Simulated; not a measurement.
# GaAs (honeycomb monolayer): the gap up the ladder of methods, part 2 of 2

Wanted: a ladder of band gaps for GaAs (honeycomb monolayer), cheapest first.

Density functionals, hybrids and G0W0, plane waves, PAW. Known limits of the many-body steps: not at the basis limit; coarse mesh for a sheet; no spin-orbit coupling.

So far. Step 4 (HSE06 on the 3×3×1 mesh): The gap stands +0.86 eV against PBE. Step 5 (PBE0 on the 3×3×1 mesh): The gap stands +1.56 eV against PBE.

In doubt: masses and optical values from hybrid runs of this build are listed as unsure (step 7), which bears on the screening that GW takes from such a start.

## Step 6: G0W0@PBE, 6×6×1 mesh, 669 empty bands, screening to 90 eV, PAW set soft_1 files

G0W0 replaces the xc potential by the self-energy, built once from these orbitals. Only a window of levels is corrected, while the sums run over the empty bands that the input names. This step takes PAW set soft_1 files.

This step: G0W0 on PBE, plane waves, PAW; PAW set soft_1.

Contents of input.yaml:

```yaml
crystal:
  lattice:
    - [4.0434596899, 0.0, 0.0]
    - [-2.021729845, 3.5017388106, 0.0]
    - [0.0, 0.0, 24.4]
  atoms:
    - { symbol: Ga, position: [0.3333333333, 0.6666666667, 0.4880720305] }
    - { symbol: As, position: [0.6666666667, 0.3333333333, 0.5119279695] }
  periodic: [true, true, false]
kpoints:
  mp_grid: { grid: [6, 6, 1] }
hamiltonian:
  xc: pbe
  pseudopotentials: { kind: paw, paw: { folder: soft_1 } }
scf:
  occupations: { method: fixed }
  convergence: { dr2_threshold: 1.0e-10 }
gw:
  n_empty_bands: 669
  ecut_chi: 90.0
  qp_bands: [v2, c2]
  qp_kpoints: band_edges
  screening: { model: contour_deformation }
```

Started as:

```bash
$ dft run input.yaml --threads 4 --pin off --max-ram 17510MiB --backend cpu --events-out ev --progress --plain --runs-dir out
```

Numbers of over 12 decimals in the logs are rounded to 6 here.

The program printed:

```text
[...]
Crystal: 2 atoms, lattice volume = 345.483 Å³
Basis set: ecut = 420 eV, 6789 PW (Γ)
Bands: 18, of which v1, the nominal top of the filled ones, is band 14 counted from 1 (13 counted from 0)
Symmetry: 6 space group operations
[...]
k-points: 7 of 36 (time reversal used)
[...]
1    16     -1.5716    -4.6347    -3.1041    -7.9062  0.6979    -1.4021    -1.4042  root
[...]
6    13     -8.2995   -15.1015     2.5070   -12.0496  0.6143    -8.8852    -8.8444  root
     6    14     -5.1784   -14.1140     1.1870   -12.3656  0.6613    -5.7683    -5.7398  root
     6    15     -3.3599    -6.7682    -3.2794   -10.2643  0.6792    -3.1398    -3.1432  root
     6    16      0.2691    -3.8286    -3.4634    -7.3596  0.6948     0.3370     0.3366  root
[key lines of the parts left out:]
SCF converged after 12 iterations
Free energy (F): -8639.050282 eV
Fermi energy:    -5.178375 eV
```

Elapsed: 9.1 min, on 4 threads of Arm Neoverse V1, shared host; peak memory 8 GiB.

This step gave:

* bands summed: 683
* plane waves in the screening matrix: 679
* G0W0 gap on the mesh: 2.132 eV
* k of the valence top: 0.3333, 0.3333, 0
* k of the conduction bottom: 0, 0, 0
* starting gap on the mesh: 1.123 eV
* least direct G0W0 gap on the computed points: 2.258 eV

The gap on the mesh goes from 1.12 eV to 2.13 eV, a correction of +1.01 eV. Between the two edge states, bare exchange in place of the xc potential would open the gap by 5.42 eV, and correlation takes back 4.41 eV.

## Step 7: G0W0@HSE06, 6×6×1 mesh, 311 empty bands, screening to 54 eV, PAW set soft_1 files

One-shot GW remembers its start. Another functional's orbitals and levels show by how much. Bands and cutoff are not those of the step before, so part of the change comes from them.

This step: G0W0 on HSE06, plane waves, PAW; PAW set soft_1.

input.yaml, the sections that differ from step 6:

```yaml
hamiltonian:
  xc: hse06
  pseudopotentials: { kind: paw, paw: { folder: soft_1 } }
scf:
  occupations: { method: fixed }
gw:
  n_empty_bands: 311
  ecut_chi: 54.0
  qp_bands: [v2, c2]
  qp_kpoints: band_edges
  screening: { model: contour_deformation }
# crystal, kpoints: as in step 6
```

The program printed:

```text
[...]
Crystal: 2 atoms, lattice volume = 345.483 Å³
Basis set: ecut = 420 eV, 6789 PW (Γ)
Bands: 18, of which v1, the nominal top of the filled ones, is band 14 counted from 1 (13 counted from 0)
Symmetry: 6 space group operations
[...]
k-points: 7 of 36 (time reversal used)
[...]
1    15     -2.3019    -8.5936    -2.9963   -12.1317  0.7484    -1.7488    -1.7601  root
     1    16     -1.3351    -4.2770    -2.5506    -7.1162  0.7797    -1.0433    -1.0465  root
[...]
6    13     -8.9967   -15.0981     2.1914   -12.7274  0.6764    -9.1767    -9.1760  root
     6    14     -5.5700   -14.1213     1.1473   -12.6747  0.7293    -5.8723    -5.8693  root
     6    15     -3.1017    -6.3420    -2.9277    -9.6374  0.7456    -2.7293    -2.7340  root
     6    16      0.5105    -3.5303    -3.0614    -6.7267  0.7850     0.6457     0.6455  root
[key lines of the parts left out:]
Free energy (F): -8640.669823 eV
Fermi energy:    -5.569974 eV
```

Wall time 5.3 min (4 threads); peak memory 4.6 GiB; 20 min of CPU time.

Numbers from this step:

```yaml
bands_summed: 325
plane_waves_in_the_screening_matrix: 335
g0w0_gap_on_the_mesh: 2.901 eV
k_of_the_valence_top: 0.3333, 0.3333, 0
k_of_the_conduction_bottom: 0, 0, 0
starting_gap_on_the_mesh: 1.928 eV
least_direct_g0w0_gap_on_the_computed_points: 2.978 eV
```

Against the run with 6×6×1 mesh, 669 empty bands, screening to 90 eV, PAW set soft_1 files on PBE, the gap moves by +0.77 eV, while the start moved by +0.80 eV.

## Step 8: All levels together

Times are wall times on 4 threads of Arm Neoverse V1, shared host, good to a factor of about two. G0W0 rows are gaps on the mesh, lowered by the amount that the mesh misses the start's edges, a rough step that assumes the same correction there, and left as they are where G0W0 moved an edge. Each GW time includes its own self-consistent start, and the row with a band path holds that path's cost.

| level | mesh | empty bands, cutoff | gap (eV) | least direct gap (eV) | time |
| --- | --- | --- | --- | --- | --- |
| PBE | 6×6×1 | - | 1.12 | 1.24 | 3.4 s |
| PBE+SOC | 6×6×1 | - | 1.12 | 1.14 | 19 s |
| HSE06 | 3×3×1 | - | 1.98 | 2.21 | 22 s |
| PBE0 | 3×3×1 | - | 2.68 | 2.91 | 21 s |
| G0W0@PBE | 6×6×1 | 669, 90 eV | 2.13 | - | 9.1 min |
| G0W0@HSE06 | 6×6×1 | 311, 54 eV | 2.90 | - | 5.3 min |

## Step 9: Results

| Item | Value |
| --- | --- |
| PBE | 1.12 eV |
| PBE+SOC | 1.12 eV |
| HSE06 | 1.98 eV |
| PBE0 | 2.68 eV |
| G0W0@PBE | 2.13 eV (683 bands) |
| G0W0@HSE06 | 2.90 eV (325 bands) |
| how G0W0 is read | gap on the mesh, lowered by the amount that the mesh misses the start's edges, a rough step that assumes the same correction there |
| known limits | not at the basis limit; coarse mesh for a sheet; no spin-orbit coupling |

What this shows: The lowest rung within 0.25 eV of G0W0@PBE is HSE06 (1.98 eV), though that yardstick moves with the start of G0W0. Of the functionals, HSE06 lies nearest G0W0@PBE (−0.15 eV), at 0.040 times its time. The G0W0 values span 0.77 eV over their starting points, which themselves span 0.80 eV; the highest and lowest are at different counts of bands, so the spread is not like for like. PBE0 lies 0.70 eV above HSE06, from the long-range exchange that HSE06 screens away. Spin-orbit coupling changes the PBE gap by −0.004 eV; only rows marked SOC hold it. The G0W0 rows differ in bands and cutoff, so their differences hold a basis part of either sign. Bands and cutoff are finite, so the gap is not at the basis limit. The miss can reach some tenths of an eV and take either sign; the mesh is an error of its own. The mesh in the plane is coarse for a sheet; gap and any exciton binding can still move on denser ones.

[Paths, hosts, dates, memory and timing lines, banners, echoed tables and standing remarks are left out of the program output.]

[Logs are printed without paths, hosts, clocks, repeated set-up lines and the standing remarks that a program may print on its own settings, such as how far it seeks lower states.]

[Runs of the session that timed out or met a known fault of the program may be left out.]

[Cells called generated may have been cut or substituted from an entry of the Crystallography Open Database or the Materials Project.]

[Hosts, paths, dates, database ids (printed as entryN), source tags and the programs' standing remarks are cut or masked in the printed files.]
